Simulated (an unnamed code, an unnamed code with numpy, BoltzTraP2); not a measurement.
## Ca2TeS (invented, CuAu-ordered zincblende type): |S| of electrons against n = N_ionised, fitted and tested on a withheld row

System: Ca2TeS (invented, CuAu-ordered zincblende type), 1 S, 1 Te and 2 Ca in the cell, space group P-4m2. Cell as run: a = 4.769, b = 4.769, c = 6.560 Å, angles 90.0, 90.0, 90.0°, 4 atoms. From the study “What limits the mobility in Ca2TeS (invented, CuAu-ordered zincblende type)”.

Method: DFT PBE, scalar-relativistic, plane waves, PAW (unnamed code). Settings shared by all rows: cutoff 420 eV. The relaxation-time mobilities include in-scattering, computed again from the inputs after a first pass without it. The continuum model cannot tell whether a carrier traps itself on a few atoms, as holes do in many halides and oxides. Two models stand side by side: the polaron model dresses the carrier and counts polar modes alone, while the relaxation-time model keeps the bare mass and adds acoustic and impurity scattering, so their mobilities need not agree. Hellwarth's formula also reads low where kT is well under the phonon energy, by about 3kT/2ħω. These are closed-form models on parabolic, isotropic bands, good for trends.

Parabolic valleys; elastic rates added, polar scattering with in-scattering (Rode's ladder).

The table, with one value held back:

```csv
n = N_ionised (cm⁻³),|S| of electrons (μV/K)
1.000e15,961
1.000e16,764
1.000e17,573
1.000e18,391
1.000e19,?
1.000e20,76
```

What |S| of electrons should the row at n = N_ionised = 1.000e19 cm⁻³ hold? Fit a suitable law to the other rows.

**Law.** For a non-degenerate semiconductor the Seebeck coefficient moves by (k/e) ln 10 = 198 μV/K for each decade of carriers, a straight line in log10 n. Only rows with |S| over 200 μV/K (a picked bound, near the onset of degeneracy) and past any maximum of |S| are used. In symbols, S = c0 + c1 log10 n, with |S| of electrons in μV/K.

**Fit.** Least squares on 4 rows: the means are 16.5 for log10 n and 672.25 for the value; the sums about the means are Sxx = 5 and Sxy = -950.5. So c1 = Sxy/Sxx = -190.1 and c0 = 672.25 − c1 × 16.5 = 3808.9.

```csv
n = N_ionised (cm⁻³),log10 n,computed,fit,computed − fit
1.000e15,15,961,957.4,3.6
1.000e16,16,764,767.3,-3.3
1.000e17,17,573,577.2,-4.2
1.000e18,18,391,387.1,3.9
```

The slope is -190 μV/K a decade, 96 % of the non-degenerate 198.

**Prediction.** At n = N_ionised = 1.000e19 cm⁻³, log10 n = 19, so the law predicts 197.0 μV/K. The computed value is 213 μV/K, 16.0 above the prediction (8.1 % of it). The row lies beyond the fitted rows, so this is an extrapolation. The miss is 4.2 times the rms residual of the fit, 3.8.

So the prediction fails: the law follows the fitted rows but not this one.

Wall times in the study that this comes from, which may hold more runs than are used here (PBE, Ca2TeS, 4 atoms), all on 2 threads of Arm Neoverse V1, shared host:

| program | run | k-mesh | cutoff | dense mesh | runs | wall time |
| --- | --- | --- | --- | --- | --- | --- |
| unnamed code | SCF | 4×4×4 | 420 eV | – | 1 | 3.8 s |
| unnamed code | cell relaxation | 4×4×4 | 420 eV | – | 1 | 20 s |
| unnamed code | cell relaxation | 6×6×4 | 420 eV | – | 2 | 18 to 38 s each |
| unnamed code | SCF, dense-mesh levels and bands, from a saved state | 6×6×4 | 420 eV | 12×12×10 | 1 | 41 s |
| unnamed code | SCF and states at listed k-points, from a saved state | 6×6×4 | 420 eV | – | 1 | 43 s |
| BoltzTraP2 | BoltzTraP2 interpolation and integration | – | – | 12×12×10 | 1 | 4.2 s |
| unnamed code | relaxation of atoms and states at listed k-points | 6×6×4 | 420 eV | – | 6 | 19 to 39 s each |
| unnamed code | DFPT phonons | 6×6×4 | 420 eV | – | 1 | 2.8 min |

[Launcher and loader lines and one remark on files are left out of these logs.]

[Logs are printed without paths, hosts, clocks, repeated set-up lines and the standing remarks that a program may print on its own settings, such as how far it seeks lower states.]

[Hosts, paths, dates, database ids (printed as entryN), source tags and the programs' standing remarks are cut or masked in the printed files.]
